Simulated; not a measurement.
# Dielectric response of Li2Se (111) films, part 3 of 4

Aim: the electronic and static ε of antifluorite Li2Se (111) from films of several thicknesses in a field.

Plane-wave DFT, PBEsol, built-in PAW.

So far. Step 10 (Atoms held, 9 atoms, units 3, field 0.05 V/Å): The dipole is 0.0367 e·Å, and the gap on the mesh 3.220 eV. Step 11 (Single point, 9 atoms, units 3, field -0.05 V/Å): The dipole is -0.0367 e·Å, and the gap on the mesh 3.220 eV.

**12. Response with the atoms held, 9 atoms, units 3**

This step: plane-wave DFT, PBEsol, built-in PAW; response to a field along the normal, atoms held.

Local field over the applied field, running mean. From the potentials at -0.05 and 0.05 V/Å; running mean over 3.464 Å, taken twice. The local field over applied field by z:

z (Å), local field over applied field and a bar from the least value:
```
        5      0.982 ##############################
        6      0.921 ###########################
        7      0.787 ######################
        8      0.592 ###############
        9      0.399 #######
       10      0.270 ##
       11      0.219 
       12      0.217 
       13      0.220 
       14      0.219 
       15      0.215 
       16      0.228 #
       17      0.305 ###
       18      0.459 #########
       19      0.662 #################
       20      0.841 ########################
       21      0.950 ############################
       22      0.990 ##############################
```

The induced dipole is that of a conductor 8.53 Å thick.

**13. Relaxing in the field, 9 atoms, units 3, field 0.05 V/Å**

This step: plane-wave DFT, PBEsol, built-in PAW.

The same pair of relaxations in the field for this thickness.

Contents of input.yaml:

```yaml
crystal:
  lattice:
    - [4.2426406861, -2.9e-09, 0.0]
    - [-2.1213203406, 3.6742346148, 0.0]
    - [0.0, 0.0, 26.6602540378]
  atoms:
    - { symbol: Li, position: [0.6666666667, 0.3333333333, 0.3467289614] }
    - { symbol: Se, position: [0.3333333333, 0.6666666667, 0.3705063763] }
    - { symbol: Li, position: [0.0, 0.0, 0.4043375066] }
    - { symbol: Li, position: [0.3333333333, 0.6666666667, 0.4676046664] }
    - { symbol: Se, position: [0.0, 0.0, 0.4999999995] }
    - { symbol: Li, position: [0.6666666667, 0.3333333333, 0.5323953337] }
    - { symbol: Li, position: [0.0, 0.0, 0.595662494] }
    - { symbol: Se, position: [0.6666666667, 0.3333333333, 0.6294936232] }
    - { symbol: Li, position: [0.3333333333, 0.6666666667, 0.653271039] }
kpoints:
  mp_grid: { grid: [6, 6, 1] }
hamiltonian:
  xc: pbesol
scf:
  occupations: { method: fixed }
  convergence: { dr2_threshold: 1.0e-10 }
efield:
  axis: 3
  dipole_correction: true
  ramp_position: 0.97
  ramp_width: 0.06
  amplitude: 0.05
relax:
  f_tol: 0.0006
  max_steps: 70
output:
  write_potential: true
  write_density: true
  volumetric_format: npy
```

Run with:

```console
$ dft run input.yaml --threads 4 --pin off --max-ram 6144MiB --backend cpu --events-out ev --progress --plain --runs-dir out
```

Numbers of over 12 decimals in the logs are rounded to 6 here.

What it wrote:

```text
[...]
Crystal: 9 atoms, lattice volume = 415.592 Å³
Basis set: ecut = 420 eV, 8087 PW (Γ), exchange–correlation on 60×60×360 points (8 copies of the dense FFT grid, shifted against one another)
Bands: 42, of which v1, the nominal top of the filled ones, is band 33 counted from 1 (32 counted from 0)
Symmetry: 6 space group operations
k-points: 7 of 36 (time reversal used)
[...]
- { symbol: Se, position: [0.333333, 0.666667, 0.370373] }
    - { symbol: Li, position: [0, 0, 0.404348] }
    - { symbol: Li, position: [0.333333, 0.666667, 0.467609] }
    - { symbol: Se, position: [0, 0, 0.499886] }
    - { symbol: Li, position: [0.666667, 0.333333, 0.532397] }
    - { symbol: Li, position: [0, 0, 0.595669] }
    - { symbol: Se, position: [0.666667, 0.333333, 0.629356] }
    - { symbol: Li, position: [0.333333, 0.666667, 0.653448] }
[key lines of the parts left out:]
SCF converged after 7 iterations
Free energy (F): -17501.264285 eV
Fermi energy:    -1.577836 eV
Dipole field:    D = 0.018819 V/Å  (p = 0.043222 e·Å, saw-weighted, corrected)
```

Wall time 7.4 s (4 threads of Arm Neoverse V2, shared host); peak memory 0.69 GiB.

No atom moved by 0.005 Å in the relaxation.

The relaxation took 3 steps and lowered the energy by 1.6e-4 eV; the largest force on the free atoms ends at 2.5e-4 eV/Å.

The dipole is 0.0432 e·Å, and the gap on the mesh 3.229 eV.

**14. Field on, atoms free, 9 atoms, units 3, field -0.05 V/Å**

The opposite sign, again from the field-free geometry; the difference of the two cancels what relaxes without a field.

input.yaml, as its differences from that of step 13:

```diff
@@ -27,3 +27,3 @@
   ramp_width: 0.06
-  amplitude: 0.05
+  amplitude: -0.05
 relax:
```

What it wrote:

```text
[...]
Crystal: 9 atoms, lattice volume = 415.592 Å³
Basis set: ecut = 420 eV, 8087 PW (Γ), exchange–correlation on 60×60×360 points (8 copies of the dense FFT grid, shifted against one another)
Bands: 42, of which v1, the nominal top of the filled ones, is band 33 counted from 1 (32 counted from 0)
Symmetry: 6 space group operations
k-points: 7 of 36 (time reversal used)
[...]
- { symbol: Se, position: [0.333333, 0.666667, 0.370644] }
    - { symbol: Li, position: [0, 0, 0.404331] }
    - { symbol: Li, position: [0.333333, 0.666667, 0.467603] }
    - { symbol: Se, position: [0, 0, 0.500114] }
    - { symbol: Li, position: [0.666667, 0.333333, 0.532391] }
    - { symbol: Li, position: [0, 0, 0.595652] }
    - { symbol: Se, position: [0.666667, 0.333333, 0.629627] }
    - { symbol: Li, position: [0.333333, 0.666667, 0.653086] }
[key lines of the parts left out:]
SCF converged after 7 iterations
Free energy (F): -17501.264285 eV
Fermi energy:    -1.577836 eV
Dipole field:    D = -0.018819 V/Å  (p = -0.043222 e·Å, saw-weighted, corrected)
```

Elapsed: 7.3 s, on 4 threads; peak memory 0.69 GiB; 28 s of CPU time.

No atom moved by 0.005 Å in the relaxation.

The relaxation took 3 steps and lowered the energy by 1.6e-4 eV; the largest force on the free atoms ends at 2.5e-4 eV/Å.

The dipole is -0.0432 e·Å, and the gap on the mesh 3.229 eV.

**15. Response with the atoms relaxed, 9 atoms, units 3**

This step: plane-wave DFT, PBEsol, built-in PAW; response to a field along the normal, atoms relaxed.

Local field over the applied field, running mean. From the potentials at -0.05 and 0.05 V/Å; running mean over 3.464 Å, taken twice. Table of local field over applied field by z:

z (Å), local field over applied field and a bar from the least value:
```
        5      0.983 ##############################
        6      0.890 ###########################
        7      0.700 ####################
        8      0.479 #############
        9      0.231 ####
       10      0.158 ##
       11      0.110 
       12      0.131 #
       13      0.152 #
       14      0.154 #
       15      0.119 
       16      0.125 
       17      0.168 ##
       18      0.309 #######
       19      0.564 ###############
       20      0.766 ######################
       21      0.940 ############################
       22      0.991 ##############################
```

The induced dipole is that of a conductor 10.03 Å thick.

**16. Relaxation, 15 atoms, units 5**

This step: plane-wave DFT, PBEsol, built-in PAW.

System of this step: Li2Se (111), 5 units. The cell holds 15 atoms: 10 Li and 5 Se. Cell: a = 4.243 Å, b = 4.243 Å, c = 33.588 Å, α = 90.0°, β = 90.0°, γ = 120.0°. It derives from Li2Se (antifluorite Li2Se). Vacuum lies along c.

The next thickness, treated alike, so that differences show the interior and the faces cancel.

Contents of input.yaml:

```yaml
crystal:
  lattice:
    - [4.24264069, 0.0, 0.0]
    - [-2.12132034, 3.67423461, 0.0]
    - [0.0, 0.0, 33.5884572681]
  atoms:
    - { symbol: Li, position: [0.66666667, 0.33333333, 0.2679491924] }
    - { symbol: Se, position: [0.33333333, 0.66666667, 0.2937326155] }
    - { symbol: Li, position: [0.0, 0.0, 0.3195160386] }
    - { symbol: Li, position: [0.33333333, 0.66666667, 0.3710828847] }
    - { symbol: Se, position: [0.0, 0.0, 0.3968663077] }
    - { symbol: Li, position: [0.66666667, 0.33333333, 0.4226497308] }
    - { symbol: Li, position: [0.0, 0.0, 0.4742165769] }
    - { symbol: Se, position: [0.66666667, 0.33333333, 0.5] }
    - { symbol: Li, position: [0.33333333, 0.66666667, 0.5257834231] }
    - { symbol: Li, position: [0.66666667, 0.33333333, 0.5773502692] }
    - { symbol: Se, position: [0.33333333, 0.66666667, 0.6031336923] }
    - { symbol: Li, position: [0.0, 0.0, 0.6289171153] }
    - { symbol: Li, position: [0.33333333, 0.66666667, 0.6804839614] }
    - { symbol: Se, position: [0.0, 0.0, 0.7062673845] }
    - { symbol: Li, position: [0.66666667, 0.33333333, 0.7320508076] }
kpoints:
  mp_grid: { grid: [6, 6, 1] }
hamiltonian:
  xc: pbesol
scf:
  occupations: { method: fixed }
  convergence: { dr2_threshold: 1.0e-09 }
efield:
  axis: 3
  dipole_correction: true
  ramp_position: 0.97
  ramp_width: 0.06
relax:
  f_tol: 0.003
  max_steps: 100
output:
  eigenvalues: true
  dos: { projected: true, e_range: [-7, 7] }
  write_potential: true
  write_density: true
  volumetric_format: npy
checkpoint:
  write: rel5.run
  compress: false
  write_wavefunctions: false
```

What it wrote:

```text
[...]
Crystal: 15 atoms, lattice volume = 523.592 Å³
Basis set: ecut = 420 eV, 10175 PW (Γ), exchange–correlation on 60×60×450 points (8 copies of the dense FFT grid, shifted against one another)
Bands: 70, of which v1, the nominal top of the filled ones, is band 55 counted from 1 (54 counted from 0)
Symmetry: 6 space group operations
[...]
- { symbol: Li, position: [0.666667, 0.333333, 0.576559] }
    - { symbol: Se, position: [0.333333, 0.666667, 0.601710] }
    - { symbol: Li, position: [-1.233724383572368e-18, -4.112414620523954e-19, 0.627513] }
    - { symbol: Li, position: [0.333333, 0.666667, 0.677667] }
    - { symbol: Se, position: [-1.5081720450038592e-18, -5.027240160545594e-19, 0.704552] }
    - { symbol: Li, position: [0.666667, 0.333333, 0.723422] }
[key lines of the parts left out:]
SCF converged after 8 iterations
Free energy (F): -29169.209139 eV
Fermi energy:    -0.529743 eV
Dipole field:    D = -0.000000 V/Å  (p = -0.000000 e·Å, saw-weighted, corrected)
Work function:   Φ+ = 4.6336 eV   Φ− = 4.6336 eV
```

Run time: 46 s. Hardware: 4 threads; peak memory 1.1 GiB.

The steps of the relaxation:

```csv
step,energy less that of the first step (eV),largest force component (eV/Å)
1,0.0000,0.3640
2,-0.0758,0.1109
3,-0.0873,0.0326
4,-0.0885,0.0040
5,-0.0885,0.0003
```

The run keeps the 6 symmetry operations that it works with, so distortions that break them were not tested.

The atoms that moved most (Å):

```csv
atom,dx,dy,dz,length
Li1,0.000,0.000,0.290,0.290
Li15,0.000,0.000,-0.290,0.290
Li13,0.000,0.000,-0.095,0.095
Li3,0.000,0.000,0.095,0.095
Se2,0.000,0.000,0.058,0.058
Se14,0.000,0.000,-0.058,0.058
Se5,0.000,0.000,0.048,0.048
Se11,0.000,0.000,-0.048,0.048
```

Running mean over 3.464 Å of the planar mean; the ramp of the sawtooth is left out. Table of electron's electrostatic potential energy less the highest filled level by z:

z (Å), electron's electrostatic potential energy less the highest filled level (eV) and a bar from the least value:
```
        4       4.63 ##############################
        5       4.63 ##############################
        6       4.61 ##############################
        7       4.40 #############################
        8       2.68 ##################
        9       0.73 ######
       10      -0.11 #
       11      -0.33 
       12      -0.14 #
       13      -0.08 ##
       14      -0.07 ##
       15      -0.12 #
       16      -0.10 #
       17      -0.06 ##
       18      -0.13 #
       19      -0.11 #
       20      -0.06 ##
       21      -0.12 #
       22      -0.18 #
       23      -0.29 
       24       0.06 ##
       25       1.52 ###########
       26       3.58 ########################
       27       4.55 #############################
       28       4.63 ##############################
       29       4.63 ##############################
       30       4.63 ##############################
```

The relaxation took 5 steps and lowered the energy by 0.089 eV; the largest force on the free atoms ends at 2.6e-4 eV/Å.

The gap is 3.05 eV, with the valence edge 4.63 eV and the conduction edge 1.58 eV under the upper vacuum level.

**17. Single point, 15 atoms, units 5, field 0.05 V/Å**

Contents of input.yaml:

```yaml
crystal:
  lattice:
    - [4.2426406861, -2.9e-09, 0.0]
    - [-2.1213203406, 3.6742346148, 0.0]
    - [0.0, 0.0, 33.5884572681]
  atoms:
    - { symbol: Li, position: [0.6666666667, 0.3333333333, 0.2765776517] }
    - { symbol: Se, position: [0.3333333333, 0.6666666667, 0.295448497] }
    - { symbol: Li, position: [0.0, 0.0, 0.3223331881] }
    - { symbol: Li, position: [0.3333333333, 0.6666666667, 0.3724865192] }
    - { symbol: Se, position: [0.0, 0.0, 0.3982903337] }
    - { symbol: Li, position: [0.6666666667, 0.3333333333, 0.4234413282] }
    - { symbol: Li, position: [0.0, 0.0, 0.4747846128] }
    - { symbol: Se, position: [0.6666666667, 0.3333333333, 0.4999999993] }
    - { symbol: Li, position: [0.3333333333, 0.6666666667, 0.5252153859] }
    - { symbol: Li, position: [0.6666666667, 0.3333333333, 0.5765586706] }
    - { symbol: Se, position: [0.3333333333, 0.6666666667, 0.6017096666] }
    - { symbol: Li, position: [0.0, 0.0, 0.6275134805] }
    - { symbol: Li, position: [0.3333333333, 0.6666666667, 0.6776668114] }
    - { symbol: Se, position: [0.0, 0.0, 0.7045515047] }
    - { symbol: Li, position: [0.6666666667, 0.3333333333, 0.7234223503] }
kpoints:
  mp_grid: { grid: [6, 6, 1] }
hamiltonian:
  xc: pbesol
scf:
  occupations: { method: fixed }
  convergence: { dr2_threshold: 1.0e-10 }
efield:
  axis: 3
  dipole_correction: true
  ramp_position: 0.97
  ramp_width: 0.06
  amplitude: 0.05
output:
  write_potential: true
  write_density: true
  volumetric_format: npy
```

What it wrote:

```text
[...]
Crystal: 15 atoms, lattice volume = 523.592 Å³
Basis set: ecut = 420 eV, 10175 PW (Γ)
Bands: 70, of which v1, the nominal top of the filled ones, is band 55 counted from 1 (54 counted from 0)
Symmetry: 6 space group operations
k-points: 7 of 36 (time reversal used)
[...]
k-point 0: bands = [... 51 lower, -0.6535, -0.6535, -0.5174, -0.5174, 2.6543, 2.9146, 3.4440, 3.8214, ... 11 higher]
  k-point 1: bands = [... 51 lower, -1.0246, -0.8311, -0.7163, -0.6567, 3.1172, 3.3575, 3.8077, 4.0798, ... 11 higher]
  k-point 2: bands = [... 51 lower, -1.1665, -1.1651, -0.9468, -0.9001, 3.0371, 3.3862, 3.8190, 4.0817, ... 11 higher]
  k-point 6: bands = [... 51 lower, -1.5853, -1.5478, -1.3438, -1.2048, 3.9087, 4.1532, 4.3062, 4.3262, ... 11 higher]
[key lines of the parts left out:]
SCF converged after 12 iterations
Free energy (F): -29169.210534 eV
Fermi energy:    -0.517376 eV
Dipole field:    D = 0.020559 V/Å  (p = 0.059490 e·Å, saw-weighted, corrected)
```

Wall time 9.3 s (4 threads); peak memory 1 GiB.

The dipole is 0.0595 e·Å, and the gap on the mesh 3.034 eV.

**18. Single point, 15 atoms, units 5, field -0.05 V/Å**

input.yaml, as its differences from that of step 17:

```diff
@@ -33,3 +33,3 @@
   ramp_width: 0.06
-  amplitude: 0.05
+  amplitude: -0.05
 output:
```

What it wrote:

```text
[...]
Crystal: 15 atoms, lattice volume = 523.592 Å³
Basis set: ecut = 420 eV, 10175 PW (Γ)
Bands: 70, of which v1, the nominal top of the filled ones, is band 55 counted from 1 (54 counted from 0)
Symmetry: 6 space group operations
k-points: 7 of 36 (time reversal used)
[...]
k-point 0: bands = [... 51 lower, -0.6535, -0.6535, -0.5174, -0.5174, 2.6543, 2.9146, 3.4440, 3.8214, ... 11 higher]
  k-point 1: bands = [... 51 lower, -1.0246, -0.8311, -0.7163, -0.6567, 3.1172, 3.3575, 3.8077, 4.0798, ... 11 higher]
  k-point 2: bands = [... 51 lower, -1.1665, -1.1651, -0.9468, -0.9001, 3.0371, 3.3862, 3.8190, 4.0817, ... 11 higher]
  k-point 6: bands = [... 51 lower, -1.5853, -1.5478, -1.3438, -1.2048, 3.9087, 4.1532, 4.3062, 4.3262, ... 11 higher]
[key lines of the parts left out:]
SCF converged after 12 iterations
Free energy (F): -29169.210534 eV
Fermi energy:    -0.517376 eV
Dipole field:    D = -0.020559 V/Å  (p = -0.059490 e·Å, saw-weighted, corrected)
```

Wall time 9.6 s (4 threads); peak memory 1.1 GiB; 37 s of CPU time.

The dipole is -0.0595 e·Å, and the gap on the mesh 3.034 eV.

**19. Response with the atoms held, 15 atoms, units 5**

This step: plane-wave DFT, PBEsol, built-in PAW; response to a field along the normal, atoms held.

Local field over the applied field, running mean. From the potentials at -0.05 and 0.05 V/Å; running mean over 3.464 Å, taken twice. Table of local field over applied field by z:

z (Å), local field over applied field and a bar from the least value:
```
      4.5      0.992 ##############################
      5.0      0.983 ##############################
      5.5      0.963 #############################
      6.0      0.926 ###########################
      6.5      0.870 #########################
      7.0      0.795 ######################
      7.5      0.704 ###################
      8.0      0.602 ###############
      8.5      0.499 ###########
      9.0      0.406 #######
      9.5      0.330 ####
     10.0      0.274 ##
     10.5      0.238 #
     11.0      0.220 
     11.5      0.215 
     12.0      0.217 
     12.5      0.220 
     13.0      0.222 
     13.5      0.224 
     14.0      0.226 
     14.5      0.226 
     15.0      0.227 
     15.5      0.227 
     16.0      0.227 
     16.5      0.227 
     17.0      0.227 
     17.5      0.227 
     18.0      0.227 
     18.5      0.227 
     19.0      0.227 
     19.5      0.226 
     20.0      0.224 
     20.5      0.223 
     21.0      0.220 
     21.5      0.217 
     22.0      0.215 
     22.5      0.218 
     23.0      0.233 #
     23.5      0.266 ##
     24.0      0.319 ####
     24.5      0.391 #######
     25.0      0.482 ##########
     25.5      0.583 ##############
     26.0      0.686 ##################
     26.5      0.780 ######################
     27.0      0.858 #########################
     27.5      0.917 ###########################
     28.0      0.957 #############################
     28.5      0.980 ##############################
     29.0      0.991 ##############################
```

The induced dipole is that of a conductor 13.81 Å thick.

**20. Relaxing in the field, 15 atoms, units 5, field 0.05 V/Å**

This step: plane-wave DFT, PBEsol, built-in PAW.

The same pair of relaxations in the field for this thickness.

input.yaml, as its differences from that of step 18:

```diff
@@ -33,3 +33,6 @@
   ramp_width: 0.06
-  amplitude: -0.05
+  amplitude: 0.05
+relax:
+  f_tol: 0.0006
+  max_steps: 70
 output:
```

What it wrote:

```text
[...]
Crystal: 15 atoms, lattice volume = 523.592 Å³
Basis set: ecut = 420 eV, 10175 PW (Γ), exchange–correlation on 60×60×450 points (8 copies of the dense FFT grid, shifted against one another)
Bands: 70, of which v1, the nominal top of the filled ones, is band 55 counted from 1 (54 counted from 0)
Symmetry: 6 space group operations
k-points: 7 of 36 (time reversal used)
[...]
- { symbol: Se, position: [0.666667, 0.333333, 0.499918] }
    - { symbol: Li, position: [0.333333, 0.666667, 0.525234] }
    - { symbol: Li, position: [0.666667, 0.333333, 0.576578] }
    - { symbol: Se, position: [0.333333, 0.666667, 0.601630] }
    - { symbol: Li, position: [0, 0, 0.627527] }
    - { symbol: Li, position: [0.333333, 0.666667, 0.677685] }
    - { symbol: Se, position: [0, 0, 0.704457] }
    - { symbol: Li, position: [0.666667, 0.333333, 0.723576] }
[key lines of the parts left out:]
SCF converged after 7 iterations
Free energy (F): -29169.210861 eV
Fermi energy:    -0.525903 eV
Dipole field:    D = 0.023804 V/Å  (p = 0.068879 e·Å, saw-weighted, corrected)
```

Run time: 17 s. Hardware: 4 threads; peak memory 1.1 GiB.

The relaxation took 3 steps and lowered the energy by 2.3e-4 eV; the largest force on the free atoms ends at 1.4e-4 eV/Å.

The dipole is 0.0689 e·Å, and the gap on the mesh 3.046 eV.

(Part 3 of 4 ends here.)

[Logs are printed without paths, hosts, clocks, repeated set-up lines and the standing remarks that a program may print on its own settings, such as how far it seeks lower states.]

[Hosts, paths, dates, database ids (printed as entryN), source tags and the programs' standing remarks are cut or masked in the printed files.]

[Maps of the electrostatic potential energy from the program leave out the sawtooth potential of an applied field or a dipole correction, so their vacuum need not be flat; planar profiles and work functions include it.]
